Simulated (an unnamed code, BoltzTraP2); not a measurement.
# Strain and the band edges of KLiI2 (invented, alpha-NaFeO2 type)

Wanted: volume and shear deformation potentials of KLiI2 (invented, alpha-NaFeO2 type), with elastic constants from the same runs. The cell was relaxed beforehand at this level; its volume lies 2.8 % over that of the starting entry.

Main program and level: unnamed code; DFT PBE, scalar-relativistic, plane waves, PAW.

**1. Starting point**

The structure is trigonal, space group R-3m (No. 166). Conventional cell: a = 4.601 Å, b = 4.601 Å, c = 23.550 Å, α = 90.00°, β = 90.00°, γ = 120.00°. Nearest to Li lie 6 I at 3.12 Å. Nearest to K lie 6 I at 3.51 Å. I has 3 Li at 3.12 Å and 3 K at 3.51 Å nearest. Farther neighbours and most contacts between anions are not listed.

**2. Tighter thresholds**

The runs that follow take small differences, which need a base closer to rest than an ordinary relaxation gives.

input.yaml reads:

```yaml
crystal:
  lattice:
    - [2.3002526234, 1.3280514713, 7.8498766042]
    - [-2.3002526234, 1.3280514713, 7.8498766042]
    - [0.0, -2.6561029426, 7.8498766042]
  atoms:
    - { symbol: Li, position: [1.0, 0.0, 0.0] }
    - { symbol: K, position: [0.5, 0.5, 0.5] }
    - { symbol: I, position: [0.263937025, 0.263937025, 0.263937025] }
    - { symbol: I, position: [0.736062975, 0.736062975, 0.736062975] }
kpoints:
  mp_grid: { grid: [6, 6, 6] }
hamiltonian:
  xc: pbe
scf:
  occupations: { method: fixed }
output:
  forces: true
  stress: true
  eigenvalues: true
relax:
  adjacent_minimum: "off"
  f_tol: 0.001
  max_steps: 60
  cell: { stress_tol: 0.01 }
```

The run is started by

```
$ dft run input.yaml --threads 2 --pin off --max-ram 5120MiB --backend cpu --events-out ev --progress --plain --runs-dir out
```

Numbers of over 12 decimals in the logs are rounded to 6 here.

Output:

```text
[...]
cell:  # Å, volume = 143.8492 Å³
    - [2.299874, 1.327833, 7.850707]
    - [-2.299874, 1.327833, 7.850707]
    - [0, -2.655666, 7.850707]
  atoms:
    - { symbol: Li, position: [1.0, 0.0, 0.0] }
    - { symbol: K, position: [0.500000, 0.500000, 0.5] }
    - { symbol: I, position: [0.263902, 0.263902, 0.263902] }
    - { symbol: I, position: [0.736098, 0.736098, 0.736098] }
[key lines of the parts left out:]
SCF converged after 8 iterations
Free energy (F): -16773.548551 eV
Fermi energy:    2.954168 eV
P = ⅓ Tr σ = -0.0053 GPa (-0.053 kbar)
```

Run time: 12 s. Hardware: 2 threads of Arm Neoverse V2, shared host; peak memory 0.46 GiB.

Little changed from the start: no atom moved by 0.005 Å and no cell edge by 0.1 %.

This step gave:

| Property | Result |
| --- | --- |
| free energy | -16773.5486 eV |
| pressure | -0.005268 GPa |
| energy per atom | -4193.3871 eV |
| volume per atom | 35.96 Å³ |
| VBM k | 0, 0, 0 |
| CBM k | 0, 0, 0 |
| gap on the ground-state mesh | 3.798 eV |
| direct gap on the ground-state mesh | 3.798 eV |

**3. Curvature at the band edges**

Central differences along 13 directions give the curvature at each extremum. Two step lengths are used, which the caption names.

input.yaml reads:

```yaml
crystal:
  lattice:
    - [2.2998741028, 1.3278329324, 7.8507068999]
    - [-2.2998741028, 1.3278329324, 7.8507068999]
    - [0.0, -2.6556658647, 7.8507068999]
  atoms:
    - { symbol: Li, position: [1.0, 0.0, 0.0] }
    - { symbol: K, position: [0.5, 0.5, 0.5] }
    - { symbol: I, position: [0.2639019645, 0.2639019645, 0.2639019645] }
    - { symbol: I, position: [0.7360980355, 0.7360980355, 0.7360980355] }
kpoints:
  mp_grid: { grid: [6, 6, 6] }
hamiltonian:
  xc: pbe
scf:
  occupations: { method: gaussian, width: 0.01 }
  n_extra_bands: 10
output:
  eigenvalues: true
  eigenstates:
    kpoints:
      - [0.0, 0.0, 0.0]
      - [0.002928291, -0.002928291, 0.0]
      - [0.001690649, 0.001690649, -0.003381299]
      - [0.00999583, 0.00999583, 0.00999583]
      - [0.003266084, -0.000875145, -0.002390939]
      - [0.000875145, -0.003266084, 0.002390939]
      - [0.009138734, 0.004997505, 0.00706812]
      - [-0.004997505, -0.009138734, -0.00706812]
      [... 98 more points cut here ...]
checkpoint:
  read: start.run
  write: ck
  compress: false
  write_wavefunctions: false
  write_every: 100000
```

Output:

```text
Warning: checkpoint.read: basis.xc_grid differs: saved 2, current 1 (points along each axis for each point of the dense box; where the key is left out runs that use forces, runs that use the stress, dielectric runs by a finite field, finite-displacement phonons, runs of phonons.displacement_patterns under a GGA or a meta-GGA, phonons by method: dfpt, dielectric runs by the response, runs on support functions, runs on [...]
[...]
--- Band table (eV; the first three rows and the last of 32) ---
  k-point 0: bands = [... 19 lower, 2.6587, 2.9229, 2.9542, 2.9542, 6.7524, 7.8868, 9.1332, 9.7417, ... 6 higher]
  k-point 1: bands = [... 19 lower, 2.4546, 2.5031, 2.8574, 2.9097, 7.4102, 8.4104, 9.2092, 9.3676, ... 6 higher]
  k-point 2: bands = [... 19 lower, 1.8730, 2.2468, 2.6371, 2.7993, 8.3061, 8.4580, 8.7956, 9.8083, ... 6 higher]
  k-point 31: bands = [... 19 lower, 2.7608, 2.7608, 2.8431, 2.8431, 7.7249, 8.0114, 8.5175, 9.3711, ... 6 higher]
[key lines of the parts left out:]
SCF converged after 3 iterations
Free energy (F): -16773.548537 eV
Fermi energy:    4.853308 eV
```

Run time: 11 s. Hardware: 2 threads; peak memory 0.5 GiB.

Numbers from this step:

* free energy: -16773.5485 eV
* gap: 3.797 eV
* least direct gap at the extrema: 3.798 eV

Principal masses from central differences at 0.008 and 0.03 1/Å; none where several bands meet, where no mass tensor could be fitted or where the gap at the point is too small for a parabola; none for the valence maximum, since another band lies close below it and the curvature changes within a few kT or between the two step lengths. Band extrema:

| band | point | k1 | k2 | k3 | valleys in the zone | degeneracy | E - E_VBM (eV) | direct gap there (eV) | m1 (m_e) | m2 (m_e) | m3 (m_e) | DOS mass of one valley (m_e) | conductivity mass (m_e) | non-parabolicity (1/eV) |
| --- | --- | --- | --- | --- | --- | --- | --- | --- | --- | --- | --- | --- | --- | --- |
| conduction | Γ | 0 | 0 | 0 | 1 | 1 | 3.797 | 3.798 | 0.288 | 0.327 | 0.328 | 0.314 | 0.313 | - |
| valence | (0.03,0.08,0.08) | 0.0263 | 0.0771 | 0.0771 | 6 | 1 | 0 | 3.899 | - | - | - | - | - | - |

The refined gap is 3.797 eV, within a few meV of the value on the ground-state mesh. Spin–orbit coupling is left out, and with these heavy atoms it can move the edges and change the masses.

**4. Strained cell: uniform, +0.5 %**

Uniform scaling of the cell gives the volume potentials and the stiffness against it.

The cell differs from the one that the last finished run ended in (a 8.288 → 8.329 Å, b 8.288 → 8.329 Å, c 8.288 → 8.329 Å).

input.yaml reads:

```yaml
crystal:
  lattice:
    - [2.3113734733, 1.334472097, 7.8899604344]
    - [-2.3113734733, 1.334472097, 7.8899604344]
    - [0.0, -2.6689441941, 7.8899604344]
  atoms:
    - { symbol: Li, position: [1.0, 0.0, 0.0] }
    - { symbol: K, position: [0.5, 0.5, 0.5] }
    - { symbol: I, position: [0.2639019645, 0.2639019645, 0.2639019645] }
    - { symbol: I, position: [0.7360980355, 0.7360980355, 0.7360980355] }
kpoints:
  mp_grid: { grid: [6, 6, 6] }
hamiltonian:
  xc: pbe
scf:
  occupations: { method: gaussian, width: 0.01 }
  n_extra_bands: 7
output:
  forces: true
  stress: true
  eigenvalues: true
  eigenstates:
    kpoints:
      - [0.0, 0.0, 0.0]
      - [-0.026284043, -0.077103916, -0.077103916]
      - [-0.077103916, -0.026284043, -0.077103916]
      - [-0.077103916, -0.077103916, -0.026284043]
  write_potential: true
  volumetric_format: npy
relax:
  adjacent_minimum: "off"
  f_tol: 0.002
  max_steps: 30
```

Output:

```text
[...]
--- Relaxed structure (2 steps of the walk, 2 accepted, 0 SCFs on fresh bases) ---
  F+E_penalty+E_count = -16773.54704740 eV   max|allowed force component| = 5.116e-4 eV/Å
  atoms:
    - { symbol: Li, position: [1.0, 5.551115123125783e-17, 0.0] }
    - { symbol: K, position: [0.5, 0.5, 0.5] }
    - { symbol: I, position: [0.263842, 0.263842, 0.263842] }
    - { symbol: I, position: [0.736158, 0.736158, 0.736158] }
[key lines of the parts left out:]
SCF converged after 4 iterations
Free energy (F): -16773.547047 eV
Fermi energy:    4.703620 eV
P = ⅓ Tr σ = -0.2146 GPa (-2.146 kbar)
```

The job ended after 7.8 s (2 threads; peak memory 0.46 GiB; 15 s of CPU time).

Hardly anything moved in the relaxation; the energy changed by under 0.2 meV an atom.

From the run's Fermi level; bands 1 to 23 are filled. Levels at the listed points:

| k1 | k2 | k3 | band 21 (eV) | band 22 (eV) | band 23 (eV) | band 24 (eV) | band 25 (eV) | band 26 (eV) |
| --- | --- | --- | --- | --- | --- | --- | --- | --- |
| 0 | 0 | 0 | -1.914 | -1.88 | -1.88 | 1.88 | 3.049 | 4.296 |
| -0.0263 | -0.0771 | -0.0771 | -1.961 | -1.917 | -1.879 | 1.98 | 3.112 | 4.317 |
| -0.0771 | -0.0263 | -0.0771 | -1.961 | -1.917 | -1.879 | 1.98 | 3.112 | 4.317 |
| -0.0771 | -0.0771 | -0.0263 | -1.961 | -1.917 | -1.879 | 1.98 | 3.112 | 4.317 |

The pressure is -0.21 GPa.

**5. Strained cell: uniform, -0.5 %**

The same strain reversed: the difference of the two runs gives the linear term.

The cell differs from the one that the last finished run ended in (a 8.329 → 8.246 Å, b 8.329 → 8.246 Å, c 8.329 → 8.246 Å).

Edit input.yaml of step 4 so:

```diff
@@ -2,5 +2,5 @@
   lattice:
-    - [2.3113734733, 1.334472097, 7.8899604344]
-    - [-2.3113734733, 1.334472097, 7.8899604344]
-    - [0.0, -2.6689441941, 7.8899604344]
+    - [2.2883747323, 1.3211937677, 7.8114533654]
+    - [-2.2883747323, 1.3211937677, 7.8114533654]
+    - [0.0, -2.6423875354, 7.8114533654]
   atoms:
```

Output:

```text
[...]
Crystal: 4 atoms, lattice volume = 141.702 Å³
Basis set: ecut = 420 eV, 2811 PW (Γ), FFT grids on a1−a2, a2, −a2+a3, exchange–correlation on 64×120×64 points (8 copies of the dense FFT grid, shifted against one another)
Bands: 30, of which v1, the nominal top of the filled ones, is band 23 counted from 1 (22 counted from 0)
Symmetry: 12 space group operations
[...]
--- Relaxed structure (2 steps of the walk, 2 accepted, 0 SCFs on fresh bases) ---
  F+E_penalty+E_count = -16773.54713502 eV   max|allowed force component| = 1.243e-3 eV/Å
  atoms:
    - { symbol: Li, position: [1.0, 5.551115123125783e-17, 5.551115123125783e-17] }
    - { symbol: K, position: [0.5, 0.5, 0.500000] }
    - { symbol: I, position: [0.263982, 0.263982, 0.263982] }
    - { symbol: I, position: [0.736018, 0.736018, 0.736018] }
[key lines of the parts left out:]
SCF converged after 5 iterations
Free energy (F): -16773.547135 eV
Fermi energy:    5.006636 eV
P = ⅓ Tr σ = 0.2200 GPa (2.200 kbar)
```

The job ended after 8.5 s (2 threads; peak memory 0.46 GiB).

Hardly anything moved in the relaxation; the energy changed by under 0.2 meV an atom.

From the run's Fermi level; bands 1 to 23 are filled. Levels at the listed points:

| k1 | k2 | k3 | band 21 (eV) | band 22 (eV) | band 23 (eV) | band 24 (eV) | band 25 (eV) | band 26 (eV) |
| --- | --- | --- | --- | --- | --- | --- | --- | --- |
| 0 | 0 | 0 | -1.947 | -1.918 | -1.918 | 1.918 | 3.018 | 4.262 |
| -0.0263 | -0.0771 | -0.0771 | -2.001 | -1.953 | -1.917 | 2.021 | 3.083 | 4.286 |
| -0.0771 | -0.0263 | -0.0771 | -2.001 | -1.953 | -1.917 | 2.021 | 3.083 | 4.286 |
| -0.0771 | -0.0771 | -0.0263 | -2.001 | -1.953 | -1.917 | 2.021 | 3.083 | 4.286 |

The pressure is 0.22 GPa.

**6. Strained cell: along x, +0.5 %**

A stretch along x gives the potentials and stresses for that axis.

The cell differs from the one that the last finished run ended in (a 8.246 → 8.291 Å, b 8.246 → 8.291 Å, c 8.246 → 8.288 Å).

Edit input.yaml of step 5 so:

```diff
@@ -2,5 +2,5 @@
   lattice:
-    - [2.2883747323, 1.3211937677, 7.8114533654]
-    - [-2.2883747323, 1.3211937677, 7.8114533654]
-    - [0.0, -2.6423875354, 7.8114533654]
+    - [2.3113734733, 1.3278329324, 7.8507068999]
+    - [-2.3113734733, 1.3278329324, 7.8507068999]
+    - [0.0, -2.6556658647, 7.8507068999]
   atoms:
```

Output:

```text
[...]
Crystal: 4 atoms, lattice volume = 144.568 Å³
Basis set: ecut = 420 eV, 2835 PW (Γ), FFT grids on a1−a2, a2, −a2+a3, exchange–correlation on 64×120×64 points (8 copies of the dense FFT grid, shifted against one another)
Bands: 30, of which v1, the nominal top of the filled ones, is band 23 counted from 1 (22 counted from 0)
Symmetry: 4 space group operations
[...]
--- Relaxed structure (4 steps of the walk, 4 accepted, 0 SCFs on fresh bases) ---
  F+E_penalty+E_count = -16773.54831853 eV   max|allowed force component| = 5.596e-5 eV/Å
  atoms:
    - { symbol: Li, position: [1.0, 5.551115123125783e-17, -5.551115123125783e-17] }
    - { symbol: K, position: [0.500000, 0.500000, 0.500000] }
    - { symbol: I, position: [0.263029, 0.263029, 0.265584] }
    - { symbol: I, position: [0.736971, 0.736971, 0.734416] }
[key lines of the parts left out:]
SCF converged after 4 iterations
Free energy (F): -16773.548319 eV
Fermi energy:    4.802928 eV
P = ⅓ Tr σ = -0.0723 GPa (-0.723 kbar)
```

It took 28 s on 2 threads; peak memory 0.54 GiB; 55 s of CPU time.

The steps of the relaxation:

| step | energy less that of the first step (eV) | largest force component (eV/Å) |
| --- | --- | --- |
| 1 | 0.0000 | 0.0065 |
| 2 | 0.0000 | 0.0035 |
| 3 | 0.0000 | 0.0025 |
| 4 | 0.0000 | 0.0001 |

Forces are held to the 4 operations that the run works with; a distortion that breaks them can't arise in this run.

The relaxed structure:

```cif
data_structure
_symmetry_space_group_name_H-M 'P 1'
_symmetry_Int_Tables_number 1
_cell_length_a 8.2909
_cell_length_b 8.2909
_cell_length_c 8.2877
_cell_angle_alpha 32.258
_cell_angle_beta 32.258
_cell_angle_gamma 32.375
_cell_volume 144.57
loop_
_atom_site_label
_atom_site_type_symbol
_atom_site_fract_x
_atom_site_fract_y
_atom_site_fract_z
_atom_site_occupancy
Li1 Li 0.00000 0.00000 0.00000 1
K2 K 0.50000 0.50000 0.50000 1
I3 I 0.26303 0.26303 0.26558 1
I4 I 0.73697 0.73697 0.73442 1
```

From the run's Fermi level; bands 1 to 23 are filled. Levels at the listed points:

| k1 | k2 | k3 | band 21 (eV) | band 22 (eV) | band 23 (eV) | band 24 (eV) | band 25 (eV) | band 26 (eV) |
| --- | --- | --- | --- | --- | --- | --- | --- | --- |
| 0 | 0 | 0 | -1.921 | -1.898 | -1.895 | 1.895 | 3.033 | 4.295 |
| -0.0263 | -0.0771 | -0.0771 | -1.978 | -1.925 | -1.895 | 1.995 | 3.097 | 4.317 |
| -0.0771 | -0.0263 | -0.0771 | -1.978 | -1.925 | -1.895 | 1.995 | 3.097 | 4.317 |
| -0.0771 | -0.0771 | -0.0263 | -1.969 | -1.933 | -1.898 | 1.996 | 3.096 | 4.317 |

**7. Strained cell: along x, -0.5 %**

The opposite sign, so that central differences cancel the even orders.

The cell differs from the one that the last finished run ended in (γ 32.4 → 32.1°; other edges change by under 0.2 %).

Edit input.yaml of step 6 so:

```diff
@@ -2,4 +2,4 @@
   lattice:
-    - [2.3113734733, 1.3278329324, 7.8507068999]
-    - [-2.3113734733, 1.3278329324, 7.8507068999]
+    - [2.2883747323, 1.3278329324, 7.8507068999]
+    - [-2.2883747323, 1.3278329324, 7.8507068999]
     - [0.0, -2.6556658647, 7.8507068999]
```

Output:

```text
[...]
Crystal: 4 atoms, lattice volume = 143.130 Å³
Basis set: ecut = 420 eV, 2811 PW (Γ), FFT grids on a1−a2, a2, −a2+a3, exchange–correlation on 64×120×64 points (8 copies of the dense FFT grid, shifted against one another)
Bands: 30, of which v1, the nominal top of the filled ones, is band 23 counted from 1 (22 counted from 0)
Symmetry: 4 space group operations
[...]
--- Relaxed structure (3 steps of the walk, 3 accepted, 0 SCFs on fresh bases) ---
  F+E_penalty+E_count = -16773.54836235 eV   max|allowed force component| = 1.754e-3 eV/Å
  atoms:
    - { symbol: Li, position: [1.0, 5.551115123125783e-17, 0.0] }
    - { symbol: K, position: [0.500000, 0.500000, 0.500000] }
    - { symbol: I, position: [0.264803, 0.264803, 0.262121] }
    - { symbol: I, position: [0.735197, 0.735197, 0.737879] }
[key lines of the parts left out:]
SCF converged after 5 iterations
Free energy (F): -16773.548362 eV
Fermi energy:    4.905948 eV
P = ⅓ Tr σ = 0.0644 GPa (0.644 kbar)
```

It took 22 s on 2 threads; peak memory 0.54 GiB; 43 s of CPU time.

Relaxation path:

| step | energy less that of the first step (eV) | largest force component (eV/Å) |
| --- | --- | --- |
| 1 | 0.0000 | 0.0065 |
| 2 | 0.0000 | 0.0034 |
| 3 | 0.0000 | 0.0018 |

The run keeps the 4 symmetry operations that it works with, so distortions that break them were not tested.

The relaxed structure:

```xyz
4
Lattice="2.2884 1.3278 7.8507 -2.2884 1.3278 7.8507 0.0000 -2.6557 7.8507" Properties=species:S:1:pos:R:3 pbc="T T T"
Li    2.2884    1.3278    7.8507
K     0.0000    0.0000   11.7761
I     0.0000    0.0071    6.2156
I     0.0000   -0.0071   17.3365
```

From the run's Fermi level; bands 1 to 23 are filled. Levels at the listed points:

| k1 | k2 | k3 | band 21 (eV) | band 22 (eV) | band 23 (eV) | band 24 (eV) | band 25 (eV) | band 26 (eV) |
| --- | --- | --- | --- | --- | --- | --- | --- | --- |
| 0 | 0 | 0 | -1.944 | -1.903 | -1.902 | 1.902 | 3.033 | 4.263 |
| -0.0263 | -0.0771 | -0.0771 | -1.986 | -1.947 | -1.903 | 2.004 | 3.097 | 4.287 |
| -0.0771 | -0.0263 | -0.0771 | -1.986 | -1.947 | -1.903 | 2.004 | 3.097 | 4.287 |
| -0.0771 | -0.0771 | -0.0263 | -1.995 | -1.938 | -1.901 | 2.003 | 3.098 | 4.287 |

From the first step to the last the energy fell by 0.000 eV, and the largest move was 0.007 Å (I3 and 1 other atom alike).

(Continued in part 2 of 2.)

[Launcher and loader lines and one remark on files are left out of these logs.]

[Logs are printed without paths, hosts, clocks, repeated set-up lines and the standing remarks that a program may print on its own settings, such as how far it seeks lower states.]

[Hosts, paths, dates, database ids (printed as entryN), source tags and the programs' standing remarks are cut or masked in the printed files.]
